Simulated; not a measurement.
# GeSO (1T monolayer (Janus)): band gap by G0W0 on LDA, part 2 of 2

Wanted: the gap of GeSO (1T monolayer (Janus)) with a many-body correction, and the time that it takes.

LDA, then G0W0 on it, plane waves, PAW. Known limits of the many-body steps: finite bands, screening cutoff and k mesh; no spin-orbit coupling in G0W0; screening cutoff under 40 eV in some runs; crude mesh.

So far. Step 3 (Bands along the symmetry lines): Over mesh and path the gap is 0.464 eV, direct, at k = Γ. The program's warnings for this run: xc potential rough in thin density.

In doubt: masses and optical values from hybrid runs of this build are listed as unsure (in some of the runs), which bears on the screening that GW takes from such a start.

**4. One-shot GW**

G0W0 replaces the xc potential by a self-energy built once from the orbitals of the start. Levels are corrected in the window of bands that the input names, at points of the mesh.

This step: G0W0 on LDA, plane waves, PAW; PAW set soft_1.

File input.yaml:

```yaml
crystal:
  lattice:
    - [3.1242280959, 0.0, 0.0]
    - [-1.5621140479, 2.7056608982, 0.0]
    - [0.0, 0.0, 27.9]
  atoms:
    - { symbol: Ge, position: [0.0, 0.0, 0.5092491062] }
    - { symbol: O, position: [0.3333333333, 0.6666666667, 0.5417298871] }
    - { symbol: S, position: [0.6666666667, 0.3333333333, 0.4582701129] }
  periodic: [true, true, false]
kpoints:
  mp_grid: { grid: [6, 6, 1] }
hamiltonian:
  xc: lda
  pseudopotentials: { kind: paw, paw: { folder: soft_1 }, xc_functional: pbe }
scf:
  occupations: { method: fixed }
  convergence: { dr2_threshold: 1.0e-10 }
gw:
  n_empty_bands: 457
  ecut_chi: 90.0
  qp_bands: [v2, c2]
  qp_kpoints: band_edges
  screening: { model: contour_deformation }
```

On the command line:

```
> dft run input.yaml --threads 4 --pin off --max-ram 17510MiB --backend cpu --events-out ev --progress --plain --runs-dir out
```

Numbers of over 12 decimals in the logs are rounded to 6 here.

What it wrote:

```text
[...]
Crystal: 3 atoms, lattice volume = 235.842 Å³
Basis set: ecut = 420 eV, 4569 PW (Γ)
Bands: 17, of which v1, the nominal top of the filled ones, is band 13 counted from 1 (12 counted from 0)
Symmetry: 6 space group operations
[...]
k-points: 7 of 36 (time reversal used)
[...]
SCF iter   1: F=—  HF=-5641.154693 eV  |F-HF|=—  |Δ(HF+E_count)|=         —  Δρ=4.61e-2  dr2=5.14e0  ethr=3.10e-3  ⟨swp⟩=8.0  Hψ=749  notcnv=0  defer=13
[...]
SCF iter  12: F=-5639.820503 eV  HF=-5639.820503 eV  |F-HF|=6.28e-11  |Δ(HF+E_count)|=  1.47e-10  Δρ=1.34e-7  dr2=5.35e-11  ethr=1.00e-12  ⟨swp⟩=17.7  Hψ=933  notcnv=0
SCF 1 converged in 12 iterations: F = -5639.820503 eV  dr2 = 5.35e-11
[...]
G₀W₀ screening: q 1/7
[... further progress lines ...]
SCF converged after 12 iterations
Free energy (F): -5639.820503 eV
[...]
Internal energy: -5639.820503 eV  (E = F + TS)
E sigma→0 (E₀):  -5639.820503 eV
Fermi energy:    -6.071239 eV
[...]
--- Band table (eV; the first three rows and the last of 7) ---
  k-point 0: bands = [... 9 lower, -9.7934, -8.5480, -6.0712, -6.0712, -5.6180, -1.0382 (-1.0385°), -0.7075, 0.0095]
  k-point 1: bands = [... 9 lower, -10.1640, -8.3856, -8.1341, -6.4660, -4.5145, -1.6119 (-1.6119°), -0.3689, 0.5802]
  k-point 2: bands = [... 9 lower, -10.8220, -9.8896, -8.1123, -7.0513, -4.5910, -1.6206, 0.0154, 1.5342]
  k-point 6: bands = [... 9 lower, -11.8518, -11.4267, -8.4780, -7.8250, -3.7688, -0.6089, 0.6932, 1.5659]
  ° read free of the cell's end (the report's vacuum.weakly_bound_levels)
--- G₀W₀: contour deformation, 8 samples at zero and on the imaginary axis and 3 off it, 36 q-points, 457 empty bands' worth ---
  eigenvalues of the whole cell's RPA ε∞ on this k-mesh (on a slab, of 1 + 4πα/V) = 1.1324, 4.0341, 4.0341; static W/v taken at q = 0 is 0.475958
  gw.qp_kpoints: band_edges: 5 of 7 stored k-points solved, in 1 pass; an edge of the gap read off the rows below is read off those points alone
    valence top: of the k-points left out ik 4 came nearest to being solved in a further pass, in band 13 (counted from 1, as in the quasiparticle table): it holds the edge there only if its correction is more favourable than any solved in that band by at least 1.459 eV; those differ by 0.042 eV
    conduction bottom: of the k-points left out ik 5 came nearest to being solved in a further pass, in band 14 (counted from 1, as in the quasiparticle table): it holds the edge there only if its correction is more favourable than any solved in that band by at least 1.419 eV; those differ by 0.209 eV
  `?` marks the rows in doubt; gw_qp.tsv's column doubts and the gw_qp event give each row's grounds
    ik  band        ε_KS         Σx   Σc(E_QP)       V_xc       Z   E_QP_lin       E_QP  E_QP is
     0    12     -6.0712   -19.1742     1.8287   -17.0565  0.6028    -6.4185    -6.3602  root ?
     0    13     -6.0712   -19.1742     1.8287   -17.0565  0.6028    -6.4185    -6.3602  root ?
     0    14     -5.6180   -11.0502    -3.1763   -15.4011  0.6255    -4.8692    -4.4433  root ?
     0    15     -1.0382    -7.5559    -3.9353   -11.9131  0.6536    -0.3924    -0.6163  root ?
     1    12     -8.1341   -21.2912     3.2910   -17.7161  0.5773    -8.4675    -8.4182  root ?
     1    13     -6.4660   -19.4455     2.0087   -17.1505  0.6003    -6.8054    -6.7522  root
     1    14     -4.5145   -12.4633    -3.4275   -17.1673  0.6131    -3.6114    -3.2381  root ?
     1    15     -1.6119    -8.9236    -4.1133   -14.2202  0.6273    -0.8101    -0.4285  root ?
     2    12     -8.1123   -22.3997     3.9683   -18.1115  0.5803    -8.5034    -8.4322  root ?
     2    13     -7.0513   -19.9475     2.3385   -17.3192  0.5946    -7.3957    -7.3411  root ?
     2    14     -4.5910   -12.2300    -3.4716   -16.9944  0.6104    -3.6714    -3.2982  root ?
     2    15     -1.6206    -9.1610    -4.1730   -14.5427  0.6234    -0.7787    -0.4119  root ?
     3    12     -8.0849   -21.1334     3.4654   -17.3293  0.5844    -8.5121    -8.4236  root ?
     3    13     -7.2880   -20.1441     2.4729   -17.3783  0.5914    -7.6375    -7.5810  root ?
     3    14     -5.3738   -12.0009    -3.1497   -16.4149  0.6151    -4.4914    -4.1095  root ?
     3    15     -1.2446    -8.7769    -4.2911   -14.2709  0.6244    -0.4209    -0.0417  root ?
     6    12     -8.4780   -23.2534     4.5229   -18.4228  0.5735    -8.8486    -8.7857  root ?
     6    13     -7.8250   -20.2471     2.7888   -17.1305  0.5904    -8.2331    -8.1529  root ?
     6    14     -3.7688   -12.9227    -3.7629   -18.0696  0.5991    -2.7301    -2.3849  root ?
     6    15     -0.6089    -9.0081    -4.1828   -14.4090  0.6384     0.2575     0.6093  root ?
```

The job ended after 3.6 min (4 threads of Arm Neoverse V1, shared host; peak memory 3.7 GiB; 14 min of CPU time).

This step gave:

| Quantity | Value |
| --- | --- |
| bands summed | 470 |
| plane waves in the screening matrix | 493 |
| q-points in the mesh | 36 |
| G0W0 gap over the corrected points | 1.917 eV |
| k of the valence top | 0, 0, 0 |
| k of the conduction bottom | 0, 0, 0 |
| starting gap on the mesh | 0.4532 eV |
| Z at the valence top | 0.6028 |
| Z at the conduction bottom | 0.6255 |
| least direct G0W0 gap over the corrected points | 1.917 eV |

Over 5 of 7 irreducible mesh points the G0W0 gap is 1.917 eV, direct, at k = Γ. The LDA gap of this run on the mesh is 0.453 eV. The two states that bound the G0W0 gap lie that far apart at the start, so the correction of the gap is 1.917 − 0.453 = +1.464 eV. The start of this run differs from the step before in mesh (9×9×1 and 6×6×1). The program marks 19 of the 20 corrected levels as in doubt (Σc rises, energies apart, Z under floor), among them the valence top and conduction bottom.

Labels follow the order of the start: v1 is the top filled band, c1 the lowest empty one; levels that stay degenerate share a row, the window can cut a multiplet, doubted levels are not marked in this list, bands outside the window were not corrected, and the list may be a part of the corrected levels. The levels before and after the correction (eV, zero at the valence-band top of each column):

```tsv
	conduction bottom	valence top
Kohn-Sham	0.45	0.00
G0W0	1.92	0.00
```

```tsv
	level	occupation	energy (eV)
Kohn-Sham	Γ v2-v1	2	0.000
Kohn-Sham	Γ c1	0	0.453
Kohn-Sham	Γ c2	0	5.033
G0W0	Γ v2-v1	2	0.000
G0W0	Γ c1	0	1.917
G0W0	Γ c2	0	5.744
```

The parts of the quasiparticle energy for the two states that bound the G0W0 gap, in eV on the run's own scale (QP = start + Σx + Σc − Vxc, with Σc at the quasiparticle energy):

```tsv
edge	k	band	start	Σx	Σc	Vxc	Z	QP
valence top	Γ	12	−6.071	−19.174	1.829	−17.056	0.603	−6.360
conduction bottom	Γ	14	−5.618	−11.050	−3.176	−15.401	0.625	−4.443
```

**5. Spin-orbit coupling in LDA**

This run has two-component orbitals with spin-orbit coupling.

This step: DFT, LDA with spin-orbit coupling, plane waves, PAW; PAW set soft_1.

File input.yaml:

```yaml
crystal:
  lattice:
    - [3.1242280959, 0.0, 0.0]
    - [-1.5621140479, 2.7056608982, 0.0]
    - [0.0, 0.0, 27.9]
  atoms:
    - { symbol: Ge, position: [0.0, 0.0, 0.5092491062] }
    - { symbol: O, position: [0.3333333333, 0.6666666667, 0.5417298871] }
    - { symbol: S, position: [0.6666666667, 0.3333333333, 0.4582701129] }
  periodic: [true, true, false]
kpoints:
  mp_grid: { grid: [9, 9, 1] }
  band_path:
    path:
      - [0, 0, 0]
      - [0.5, 0, 0]
      - [0.3333333333333, 0.3333333333333, 0]
      - [0, 0, 0]
    npoints: 10
hamiltonian:
  xc: lda
  pseudopotentials: { kind: paw_fr, paw: { folder: soft_1 }, xc_functional: pbe }
scf:
  occupations: { method: fermi_dirac, width: 0.02 }
  n_extra_bands: 10
magnetization:
  noncollinear: true
  spin_orbit: true
output:
  eigenvalues: true
  forces: true
  stress: true
  write_density: true
  write_potential: true
  elf: true
  volumetric_format: npy
```

What it wrote:

```text
[...]
non-collinear run that drives no moment, with spin-orbit: no starting moment large enough to seed its density (crystal.atoms[].spin), no starting occupations that ask for one, no magnetisation constraint and no magnetic field, so the semilocal B_xc is pinned to zero
Crystal: 3 atoms, lattice volume = 235.842 Å³
Basis set: ecut = 420 eV, 4569 PW (Γ)
Bands: 36, of which v1, the nominal top of the filled ones, is band 26 counted from 1 (25 counted from 0)
Symmetry: 6 space group operations + 6 with time reversal
[...]
k-points: 12 of 81 (time reversal used)
Projection manifold: j_resolved (fully-relativistic pseudo-atomic orbitals)
[...]
SCF iter   1: F=—  HF=-5641.263268 eV  |F-HF|=—  |Δ(HF+E_count)|=         —  Δρ=4.60e-2  dr2=5.11e0  dr2_m=0.00e0 (ungated)  ethr=3.10e-3  |M|=0.00e0 ∫|m|=0.00e0 μB  |m|>n=0.0e0 m-floor=0.0e0 τ_xc=0.0e0  β_m=0.30  ⟨swp⟩=16.5  Hψ=4069  notcnv=0
[...]
SCF iter  10: F=-5639.931501 eV  HF=-5639.931501 eV  |F-HF|=1.21e-8  |Δ(HF+E_count)|=   1.23e-7  Δρ=1.81e-6  dr2=1.06e-8  dr2_m=0.00e0 (ungated)  ethr=3.85e-10  |M|=0.00e0 ∫|m|=0.00e0 μB  |m|>n=0.0e0 m-floor=0.0e0 τ_xc=0.0e0  ⟨swp⟩=31.7  Hψ=5637  notcnv=0
SCF 1 converged in 10 iterations: F = -5639.931501 eV  dr2 = 1.06e-8
[...]
SCF converged after 10 iterations
Magnetization: |M| = 0.0000 μB,  M = (+0.0000, +0.0000, +0.0000) μB
Absolute magnetization: 0.0000 μB (∫|m|)
  site 0: m = (+0.0000, +0.0000, +0.0000) μB, |m| = 0.0000 μB  (R = 0.83 Å)
  site 1: m = (+0.0000, +0.0000, +0.0000) μB, |m| = 0.0000 μB  (R = 0.83 Å)
  site 2: m = (+0.0000, +0.0000, +0.0000) μB, |m| = 0.0000 μB  (R = 0.95 Å)
Free energy (F): -5639.931501 eV
[...]
Internal energy: -5639.931501 eV  (E = F + TS)
E sigma→0 (E₀):  -5639.931501 eV
Entropy (-TS):   -0.000000 eV (-0.000 meV/atom)
Fermi energy:    -5.829635 eV
[...]
--- Forces (eV/Å), atoms counted from 1 ---
  atom   1  Ge     0.00000000     0.00000000     0.00302875
  atom   2  O     -0.00000000    -0.00000000    -0.00138293
  atom   3  S      0.00000000     0.00000000    -0.00160154
  max |Σ_I F_I| component: 4.43e-5 eV/Å
--- 2D stress c σ (N/m, compression-positive) ---
        0.019763       0.000000       0.000000
        0.000000       0.019763       0.000000
        0.000000       0.000000       0.000000
  P = ½ c Tr σ = 0.0198 N/m
--- Band table (eV; the first three rows and the last of 12) ---
  k-point 0: bands = [... 22 lower, -6.1376, -6.1376, -6.0417, -6.0417, -5.6177, -5.6177, -1.0531 (-1.0534°), -1.0531 (-1.0534°), ... 6 higher]
  k-point 1: bands = [... 22 lower, -7.2681, -7.2618, -6.2838, -6.2838, -5.0196, -4.9933, -1.2018 (-1.2018°), -1.1054 (-1.1054°), ... 6 higher]
  k-point 2: bands = [... 22 lower, -8.2216, -8.2181, -6.6936, -6.6930, -4.1980, -4.1894, -1.9940, -1.8969, ... 6 higher]
  k-point 11: bands = [... 22 lower, -8.4944, -8.4747, -7.8355, -7.8347, -3.7790, -3.7703, -0.6726, -0.5662, ... 6 higher]
  ° read free of the cell's end (the report's vacuum.weakly_bound_levels)
```

The job ended after 23 s (4 threads; peak memory 1 GiB).

This step gave:

```
filled bands                    : 26
gap                             : 0.4240 eV
valence top at                  : Γ
conduction bottom at            : Γ
least direct gap                : 0.4240 eV
cell height                     : 27.9 Å
thickness between outer atoms   : 2.329 Å
ionisation potential (top face) : 6.445 eV
electron affinity (top face)    : 6.021 eV
```

Over mesh and path the gap is 0.424 eV, direct, at k = Γ. LDA+SOC against LDA: 0.424 − 0.464 = −0.040 eV, with the same mesh, set of files (read in its fully relativistic form for the spin-orbit run) and cutoff, and both edges at the same k points. The program's warnings for this run: xc potential rough in thin density.

**6. The runs together**

Each gap is the least one over the points named; times are wall times on shared hosts, not benchmarks. A G0W0 time includes the run's own self-consistent start. Rows marked * are further runs, not shown as steps, whose inputs differ from the G0W0 step on the same start in the columns given; solver thresholds can differ too. Rows marked ? have an edge level that the program doubts.

```tsv
level	mesh	files, cutoff	bands summed, screening	points	gap (eV)	valence top	conduction bottom	least direct gap (eV)	time
LDA	9×9×1	soft_1 PAW, 420 eV	-	mesh and path	0.464	Γ	Γ	0.464	4 s
LDA+SOC	9×9×1	soft_1 PAW, 420 eV	-	mesh and path	0.424	Γ	Γ	0.424	23 s
G0W0@LDA*?	6×6×1	soft_1 PAW, 420 eV	88, 27 eV	5 of 7 irreducible mesh points	1.809	Γ	Γ	1.809	12 s
G0W0@LDA*?	6×6×1	soft_1 PAW, 420 eV	225, 54 eV	5 of 7 irreducible mesh points	1.870	Γ	Γ	1.870	43 s
G0W0@LDA?	6×6×1	soft_1 PAW, 420 eV	470, 90 eV	5 of 7 irreducible mesh points	1.917	Γ	Γ	1.917	3.6 min
G0W0@LDA*?	6×6×1	soft_1 PAW, 420 eV	853, 135 eV	5 of 7 irreducible mesh points	1.882	Γ	Γ	1.882	15 min
G0W0@LDA*?	9×9×1	soft_1 PAW, 420 eV	225, 54 eV	8 of 12 irreducible mesh points	1.922	Γ	Γ	1.922	2.2 min
G0W0@LDA*?	3×3×1	soft_1 PAW, 420 eV	225, 54 eV	2 of 3 irreducible mesh points	0.711	Γ	Γ	0.711	12 s
```

**7. Summary of results**

```json
{
  "LDA gap over mesh and path": "0.464 eV, direct, at k = Γ",
  "G0W0@LDA gap over 5 of 7 irreducible mesh points": "1.917 eV, direct, at k = Γ",
  "LDA+SOC gap over mesh and path": "0.424 eV",
  "GW settings": "6×6×1 mesh, 457 empty bands, screening to 90 eV, PAW set soft_1 files",
  "known limits": "finite bands, screening cutoff and k mesh; no spin-orbit coupling in G0W0; screening cutoff under 40 eV in some runs; crude mesh"
}
```

In words: Over 5 of 7 irreducible mesh points the G0W0 gap is 1.917 eV, direct, at k = Γ. The LDA gap of this run on the mesh is 0.453 eV. The two states that bound the G0W0 gap lie that far apart at the start, so the correction of the gap is 1.917 − 0.453 = +1.464 eV. The valence state moves by −6.360 − (−6.071) = −0.289 eV and the conduction state by −4.443 − (−5.618) = +1.175 eV, on the run's own scale; how far single levels stand from their limit in bands is not shown. Both edges that LDA shows over mesh and path lie at k points where levels were corrected. Levels at other points were not corrected, so a lower G0W0 gap elsewhere in the zone is not ruled out. From 88 bands and 27 eV to 853 bands and 135 eV the gap moves by 1.882 − 1.809 = +0.073 eV (rung by rung 1.809, 1.870, 1.917, 1.882 eV); bands and screening cutoff rise together, so their parts are not told apart. An edge row is in doubt in the runs with 225, 470 and 853 bands, so no limit is drawn and it is not known. With the 9×9×1 mesh in place of the 6×6×1 mesh and all else as in the G0W0@LDA row with 225 bands, the gap differs by 1.922 − 1.870 = +0.052 eV, and that of the start by 0.464 − 0.453 = +0.011 eV. The program doubts an edge level of G0W0@LDA with 225 bands (9×9×1, soft_1 PAW). The program doubts an edge level of G0W0@LDA with 225 bands (6×6×1, soft_1 PAW). With the 3×3×1 mesh in place of the 6×6×1 mesh and all else as in the G0W0@LDA row with 225 bands, the gap differs by 0.711 − 1.870 = −1.159 eV, and that of the start by 0.417 − 0.453 = −0.036 eV. The program doubts an edge level of G0W0@LDA with 225 bands (3×3×1, soft_1 PAW). The program doubts an edge level of G0W0@LDA with 225 bands (6×6×1, soft_1 PAW). G0W0 on other starts in this series, not shown as steps and not all at these settings: 2.599 eV on HSE06 (6×6×1, soft_1 PAW, 225 bands, 54 eV). LDA+SOC against LDA: 0.424 − 0.464 = −0.040 eV, with the same mesh, set of files (read in its fully relativistic form for the spin-orbit run) and cutoff, and both edges at the same k points. What spin-orbit coupling does to the G0W0 levels was not computed, so no sum with the G0W0 gap is formed. For the G0W0 step: the program marks 19 of the 20 corrected levels as in doubt (Σc rises, energies apart, Z under floor), among them the valence top and conduction bottom. The G0W0 runs are scalar-relativistic. G0W0 is shown with one set of atomic data (soft_1 PAW), so the error from the files is not known here. A screening cutoff under 40 eV is crude: G0W0@LDA with 88 bands at 27 eV. The 3×3×1 mesh is crude for this cell: the images of its supercell lie only 9 Å apart.

[Paths, hosts, dates, memory and timing lines, banners, echoed tables and standing remarks are left out of the program output.]

[Logs are printed without paths, hosts, clocks, repeated set-up lines and the standing remarks that a program may print on its own settings, such as how far it seeks lower states.]

[Runs of the session that timed out or met a known fault of the program may be left out.]

[Cells called generated may have been cut or substituted from an entry of the Crystallography Open Database or the Materials Project.]

[Hosts, paths, dates, database ids (printed as entryN), source tags and the programs' standing remarks are cut or masked in the printed files.]
